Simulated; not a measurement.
# free-standing triangular Co monolayer, spacing 2.5 A: parallel and opposed starts

A self-consistent run ends on one state, which hangs on the start. Several orders of free-standing triangular Co monolayer, spacing 2.5 A are therefore started and their energies compared.

Main program and level: unnamed code; PBE; plane-wave spin-polarised DFT, collinear, PAW, self-consistent single point; PAW set soft_1.

**1. The starting structure**

The cell holds 1 atom: 1 Co. Its edges and angles: a = 2.500 Å, b = 2.500 Å, c = 14.000 Å, α = 90.0°, β = 90.0°, γ = 120.0°. model lattice. Vacuum lies along c.

**2. Order 1, typed as ferro +**

The first start has every moment pointing the same way.

Input file input.yaml:

```yaml
crystal:
  lattice:
    - [2.5, 0.0, 0.0]
    - [-1.25, 2.165064, 0.0]
    - [0.0, 0.0, 14.0]
  atoms:
    - { symbol: Co, position: [0.0, 0.0, 0.5], spin: 2.0 }
magnetization:
  spin_polarized: true
kpoints:
  mp_grid: { grid: [20, 20, 1] }
hamiltonian:
  xc: pbe
  pseudopotentials: { kind: paw, paw: { folder: soft_1 } }
scf:
  occupations: { method: fermi_dirac, width: 0.1 }
  lower_state_search: "off"
checkpoint:
  write: ground.run
  compress: false
  write_wavefunctions: false
  write_every: 100000
```

On the command line:

```bash
$ dft run input.yaml --threads 4 --pin off --max-ram 8192MiB --backend cpu --events-out ev --progress --plain --runs-dir out
```

Numbers of over 12 decimals in the logs are rounded to 6 here.

Log:

```text
Engine: dft, x86_64-unknown-linux-gnu
Pseudopotentials: kind: paw
Pseudopotential: Co, paw, valence charge 17, recommended cutoff 420 eV (normal), soft_1/Co.paw
Functional definition: PBE
  parameter kappa = 0.804
  parameter beta = 0.066725
  exchange = pbe_x(kappa = kappa, mu = beta*pi^2/3)
  correlation = pbe_c(beta = beta)
Crystal: 1 atoms, lattice volume = 75.777 Å³
Basis set: ecut = 420 eV, 1445 PW (Γ)
Bands: 14, of which v1, the nominal top of the filled ones, is band 9 counted from 1 (8 counted from 0)
Symmetry: 24 space group operations
Space group: P6/mmm (ITA 191), of the structure as read, at distance tolerance 4.2e-5 Å
Magnetic group: BNS 191.233 (UNI 1463), of the structure as read, at distance tolerance 4.2e-5 Å
k-points: 44 of 400
Non-local potential: Co, projectors of the file, l = 0: 3, l = 1: 2, l = 2: 3, l = 3: 1
PAW form: soft (Blöchl's): semilocal exchange-correlation on the pseudo side does not see the compensation charge
PAW one-centre angular grid: Co, 590 points (default); XC on 64 Gauss nodes
Initial density: superposition of atomic densities (neutral atoms: chi_scale 0, normalization atom)
Starting moments: Σ|m| = 2 μB on 1 of 1 site
Initial wavefunctions: pseudopotential atomic-orbital guess
Functional: x = pbe(κ = 0.804, μ = 0.219515), c = pbe(β = 0.066725)
SCF iter   1: F=—  HF=-5124.943365 eV  |F-HF|=—  |Δ(HF+E_count)|=         —  Δρ=3.05e-2 (↑3.05e-2 ↓2.68e-2)  dr2=2.11e0  dr2_m=7.09e-2  M=1.856 μB ∫|m|=1.872 μB  β_m=1.00  ethr=3.10e-3  ⟨swp⟩=6.0  Hψ=7056  notcnv=0
preconditioner: auto → LDOS  [metal: Δε(μ)=0.053 eV  Ē_g=9.521 eV  σ=0.100 eV  W_gap=0.13  n_scr=8 (ndim 8)  ℏωp=12.8 eV  f_vac=0.694  D(μ)=2.48/eV (n_scr^D=10)]
spin=Collinear: LDOS preconditioning applied to the charge; magnetization (m = ρ↑ − ρ↓) channel mixes plain (no charge-response kernel on spin).
SCF iter   2: F=—  HF=-5124.769717 eV  |F-HF|=—  |Δ(HF+E_count)|=   1.74e-1  Δρ=1.91e-2 (↑1.91e-2 ↓8.72e-3)  dr2=7.88e-1  dr2_m=2.73e-2  M=1.862 μB ∫|m|=1.949 μB  β_m=1.00  ethr=3.10e-3  ⟨swp⟩=2.2  Hψ=2376  notcnv=0  defer=22
SCF iter   3: F=—  HF=-5124.596264 eV  |F-HF|=—  |Δ(HF+E_count)|=   1.73e-1  Δρ=6.12e-3 (↑6.12e-3 ↓5.38e-3)  dr2=9.62e-2  dr2_m=7.99e-3  M=1.860 μB ∫|m|=1.988 μB  β_m=1.00  ethr=3.10e-3  ⟨swp⟩=3.0  Hψ=2083  notcnv=0  defer=22
SCF iter   4: F=—  HF=-5124.595913 eV  |F-HF|=—  |Δ(HF+E_count)|=   3.52e-4  Δρ=3.85e-3 (↑3.85e-3 ↓3.74e-3)  dr2=2.33e-2  dr2_m=1.78e-3  M=1.860 μB ∫|m|=2.013 μB  β_m=1.00  ethr=5.66e-4  ⟨swp⟩=2.2  Hψ=2091  notcnv=0  defer=22
SCF iter   5: F=—  HF=-5124.618466 eV  |F-HF|=—  |Δ(HF+E_count)|=   2.26e-2  Δρ=2.38e-3 (↑1.78e-3 ↓2.38e-3)  dr2=7.70e-4  dr2_m=2.37e-3  M=1.873 μB ∫|m|=2.046 μB  β_m=1.00  ethr=1.37e-4  ⟨swp⟩=2.4  Hψ=2078  notcnv=0  defer=22
SCF iter   6: F=—  HF=-5124.624013 eV  |F-HF|=—  |Δ(HF+E_count)|=   5.55e-3  Δρ=1.31e-3 (↑7.28e-4 ↓1.31e-3)  dr2=8.01e-4  dr2_m=2.36e-4  M=1.875 μB ∫|m|=2.058 μB  β_m=1.00  ethr=4.53e-6  ⟨swp⟩=2.2  Hψ=2113  notcnv=0  defer=19
SCF iter   7: F=—  HF=-5124.629602 eV  |F-HF|=—  |Δ(HF+E_count)|=   5.59e-3  Δρ=4.20e-4 (↑4.20e-4 ↓3.78e-4)  dr2=2.72e-4  dr2_m=3.47e-5  M=1.873 μB ∫|m|=2.059 μB  β_m=0.30  ethr=4.53e-6  ⟨swp⟩=2.0  Hψ=2244  notcnv=0  defer=19
Mixer restart at iter 7: flushing history
spin-set hold released at iteration 7 (site moments contracting): the magnetisation degrees of freedom join the quasi-Newton model from the next iteration; the mixer history was flushed
SCF iter   8: F=—  HF=-5124.632686 eV  |F-HF|=—  |Δ(HF+E_count)|=   3.08e-3  Δρ=4.02e-4 (↑3.56e-4 ↓4.02e-4)  dr2=4.68e-5  dr2_m=8.63e-5  M=1.875 μB ∫|m|=2.064 μB  β_m=0.65  ethr=1.60e-6  ⟨swp⟩=2.0  Hψ=1586  notcnv=0  defer=19
SCF iter   9: F=—  HF=-5124.636192 eV  |F-HF|=—  |Δ(HF+E_count)|=   3.51e-3  Δρ=7.67e-4 (↑7.67e-4 ↓3.47e-4)  dr2=3.76e-4  dr2_m=7.77e-5  M=1.878 μB ∫|m|=2.074 μB  β_m=0.65  ethr=2.76e-7  ⟨swp⟩=2.5  Hψ=2447  notcnv=0  defer=20
SCF iter  10: F=—  HF=-5124.636214 eV  |F-HF|=—  |Δ(HF+E_count)|=   2.20e-5  Δρ=5.97e-4 (↑6.11e-5 ↓5.97e-4)  dr2=1.41e-4  dr2_m=7.24e-5  M=1.881 μB ∫|m|=2.079 μB  β_m=0.82  ethr=2.76e-7  ⟨swp⟩=2.1  Hψ=2411  notcnv=0  defer=20
SCF iter  11: F=—  HF=-5124.636244 eV  |F-HF|=—  |Δ(HF+E_count)|=   2.97e-5  Δρ=2.69e-4 (↑5.15e-5 ↓2.69e-4)  dr2=2.22e-5  dr2_m=1.66e-5  M=1.880 μB ∫|m|=2.080 μB  β_m=0.84  ethr=2.76e-7  ⟨swp⟩=2.2  Hψ=1661  notcnv=0  defer=20
SCF iter  12: F=—  HF=-5124.636257 eV  |F-HF|=—  |Δ(HF+E_count)|=   1.33e-5  Δρ=7.17e-5 (↑1.23e-5 ↓7.17e-5)  dr2=1.93e-6  dr2_m=7.96e-7  M=1.880 μB ∫|m|=2.080 μB  β_m=0.92  ethr=1.31e-7  ⟨swp⟩=2.0  Hψ=1534  notcnv=0  defer=20
SCF iter  13: F=—  HF=-5124.636260 eV  |F-HF|=—  |Δ(HF+E_count)|=   2.74e-6  Δρ=2.79e-5 (↑3.18e-6 ↓2.79e-5)  dr2=2.21e-7  dr2_m=1.33e-7  M=1.880 μB ∫|m|=2.080 μB  β_m=0.96  ethr=1.13e-8  ⟨swp⟩=2.4  Hψ=1982  notcnv=0  defer=20
iter 14 met the thresholds in force, and the SCF goes on: an eigenvalue changes by 4.94 meV, over its tolerance of 0.50 meV (output.eigenvalues, Limitations)
SCF iter  14: F=-5124.636260 eV  HF=-5124.636260 eV  |F-HF|=2.47e-9  |Δ(HF+E_count)|=   5.34e-7  Δρ=6.70e-6 (↑1.62e-6 ↓6.70e-6)  dr2=3.01e-8  dr2_m=4.86e-9  M=1.880 μB ∫|m|=2.080 μB  β_m=0.94  ethr=5.88e-10  ⟨swp⟩=3.0  Hψ=2941  notcnv=0
iter 15 met the thresholds in force, and the SCF goes on: an eigenvalue changes by 0.72 meV, over its tolerance of 0.50 meV (output.eigenvalues, Limitations)
SCF iter  15: F=-5124.636260 eV  HF=-5124.636260 eV  |F-HF|=3.03e-10  |Δ(HF+E_count)|=   2.82e-8  Δρ=5.60e-7 (↑3.52e-7 ↓5.60e-7)  dr2=5.19e-10  dr2_m=1.62e-11  M=1.880 μB ∫|m|=2.080 μB  β_m=1.00  ethr=1.77e-10  ⟨swp⟩=1.0  Hψ=3311  notcnv=0
Mixer restart at iter 15: flushing history
SCF iter  16: F=-5124.636260 eV  HF=-5124.636260 eV  |F-HF|=1.18e-8  |Δ(HF+E_count)|=   2.63e-9  Δρ=3.04e-6 (↑1.92e-6 ↓3.04e-6)  dr2=1.26e-8  dr2_m=2.43e-10  M=1.880 μB ∫|m|=2.080 μB  ethr=3.05e-12  ⟨swp⟩=1.1  Hψ=3813  notcnv=0
SCF 1 converged in 16 iterations: F = -5124.636260 eV  dr2 = 1.26e-8
  greatest PAW one-centre occupation: 1.001 electrons in one spin orbital (limit 2), on the Co atom at site 0 (counted from 0), in its partial waves of l = 1
SCF converged after 16 iterations
an eigenvalue changed by more than its tolerance at an iteration that met the thresholds in force, so the SCF went on 2 times, its first undamped step at iteration 15: the last check found none over its tolerance
Magnetization: 1.8796 μB (9.4398 up, 7.5602 down)
Absolute magnetization: 2.0809 μB (∫|ρ↑−ρ↓|, with the PAW one-centre terms)
Spin contamination: 0.0544 ħ² per cell (⟨S²⟩ above its minimum at these occupations)
Per-site moments (μB) at R_I (Å): [(1.954735, 1.031250)]
Free energy (F): -5124.636260 eV
Harris-Foulkes:  -5124.636260 eV  (|F-HF|=1.18e-8)
Internal energy: -5124.564982 eV  (E = F + TS)
E sigma→0 (E₀):  -5124.600621 eV
Entropy (-TS):   -0.071279 eV (-71.279 meV/atom)
Fermi energy:    -1.442358 eV
--- Per-component energies (eV) ---
  E_band       = -581.269418
  E_kinetic    = 287.506779
  E_local      = -11996.733284  (includes V_loc(G=0)·N_el)
  E_nonlocal   = 436.345199
  E_hartree    = 5681.110386
  E_xc         = -89.090716
  E_vxc        = -114.372675  (∫ρ·V_xc dr)
  E_paw        = -1572.803662  (= ΣΔE_a)
  E_vpaw       = -556.247795  (= ΣTr[D̂ρ^β])
  E_aug_tail   = -0.000008  (compensation charges beyond the density's cutoff)
  E_ewald      = 2129.100324
  E_smearing   = -0.071279  (= −TS)
  E_closure    = 0.000000  (closes the sum)
  Σ components = -5124.636260   (vs F -5124.636260, Δ=0.00e0)
```

Elapsed: 2 s, on 4 threads of Intel Xeon 6975P-C (Granite Rapids), shared host; peak memory 0.4 GiB; 4.6 s of CPU time.

Site moment by atom:

```tsv
atom	site moment (μB)
Co1	1.95
```

The run ends ferromagnetic, with moments up to 1.95 μB.

**3. Start 2: antiferro q=(0,1/2,0) +−**

Wavevectors q are in fractions of the reciprocal vectors of the first cell as typed.

Opposed moments come next; the k mesh has the same density, so that energies compare.

This order needs a doubled cell of 2 atoms.

input.yaml, the sections that differ from step 2:

```yaml
crystal:
  lattice:
    - [2.5, 0.0, 0.0]
    - [-2.5, 4.330128, 0.0]
    - [0.0, 0.0, 14.0]
  atoms:
    - { symbol: Co, position: [0.0, 0.0, 0.5], spin: 2.0 }
    - { symbol: Co, position: [0.0, 0.5, 0.5], spin: -2.0 }
kpoints:
  mp_grid: { grid: [20, 10, 1] }
# magnetization, hamiltonian, scf, checkpoint: as in step 2
```

Log:

```text
[...]
Crystal: 2 atoms, lattice volume = 151.554 Å³
Basis set: ecut = 420 eV, 2929 PW (Γ)
Bands: 23, of which v1, the nominal top of the filled ones, is band 17 counted from 1 (16 counted from 0)
Symmetry: 8 space group operations
[...]
k-points: 61 of 200
[...]
Starting moments: Σ|m| = 4 μB on 2 of 2 sites
Starting magnetic order: antiferromagnet; a translation exchanges its spin sublattices: spin-degenerate at every k-point
[...]
SCF iter   1: F=—  HF=-10249.446033 eV  |F-HF|=—  |Δ(HF+E_count)|=         —  Δρ=3.09e-2 (↑3.09e-2 ↓3.09e-2)  dr2=4.71e0  dr2_m=1.81e-1  M=0.000 μB ∫|m|=3.547 μB  β_m=0.30  ethr=3.10e-3  ⟨swp⟩=7.3  Hψ=7191  notcnv=0
[...]
SCF iter  19: F=-10248.831420 eV  HF=-10248.831420 eV  |F-HF|=1.05e-8  |Δ(HF+E_count)|=   3.68e-8  Δρ=3.00e-6 (↑3.00e-6 ↓3.00e-6)  dr2=1.50e-8  dr2_m=5.20e-9  M=0.000 μB ∫|m|=3.691 μB  ethr=2.90e-10  ⟨swp⟩=2.4  Hψ=2858  notcnv=0
SCF 1 converged in 19 iterations: F = -10248.831420 eV  dr2 = 1.50e-8
[...]
SCF converged after 19 iterations
Magnetization: 0.0000 μB (17.0000 up, 17.0000 down)
Absolute magnetization: 3.6913 μB (∫|ρ↑−ρ↓|, with the PAW one-centre terms)
[...]
Per-site moments (μB) at R_I (Å): [(1.726138, 1.03125), (-1.726138, 1.03125)]
Free energy (F): -10248.831420 eV
[...]
Internal energy: -10248.677768 eV  (E = F + TS)
E sigma→0 (E₀):  -10248.754594 eV
Entropy (-TS):   -0.153651 eV (-76.826 meV/atom)
Fermi energy:    -1.168456 eV
[...]
```

The job ended after 3.4 s (4 threads; peak memory 0.62 GiB).

Site moment by atom:

```tsv
atom	site moment (μB)
Co1	1.73
Co2	-1.73
```

The run ends antiferromagnetic, with moments up to 1.73 μB, 221 meV an atom above the first run in free energy.

**4. Ranking**

Lowest of the starts tried; no proof of the ground state. Ranking, by row:

```tsv
typed order	final state	order kept	energy over the lowest (meV an atom)	energy (meV a magnetic atom)	largest moment (μB)	net moment (μB a cell)	atoms
ferro +	ferromagnetic	yes	0	0	1.955	1.88	1
antiferro q=(0,1/2,0) +-	antiferromagnetic	yes	220.6	220.6	1.726	0	2
```

**5. What came out**

```
lowest state found                : ferromagnetic (typed ferro +)
largest site moment in that state : 1.95 μB
net moment a cell in that state   : 1.88 μB
next state                        : antiferromagnetic, 221 meV a magnetic atom higher
```

**Reading.** Of the runs that finished, the ferromagnetic state from the start «ferro +» lies lowest, with moments up to 1.95 μB, 221 meV a magnetic atom below the next, an antiferromagnetic state. The moment on Co1 and its copies runs from 1.73 to 1.95 μB over the orders, a modest change.

What this leaves open: Only free energies at a smearing of 0.1 eV are compared; with states at the Fermi level the differences shift at zero width. Only 2 distinct collinear end states were compared; further patterns, canted and longer-period orders are not in the ranking. The program's own search for lower states was off in the run that this rests on.

[Logs and program files are shortened in this print: banners, set-up blocks, solver, clock and traceback lines can be left out without a mark of their own.]

[Logs are printed without paths, hosts, clocks, repeated set-up lines and the standing remarks that a program may print on its own settings, such as how far it seeks lower states.]

[Hosts, paths, dates, database ids (printed as entryN), source tags and the programs' standing remarks are cut or masked in the printed files.]

[Where a cell is said to come from a database of computed structures, the database is the Materials Project.]
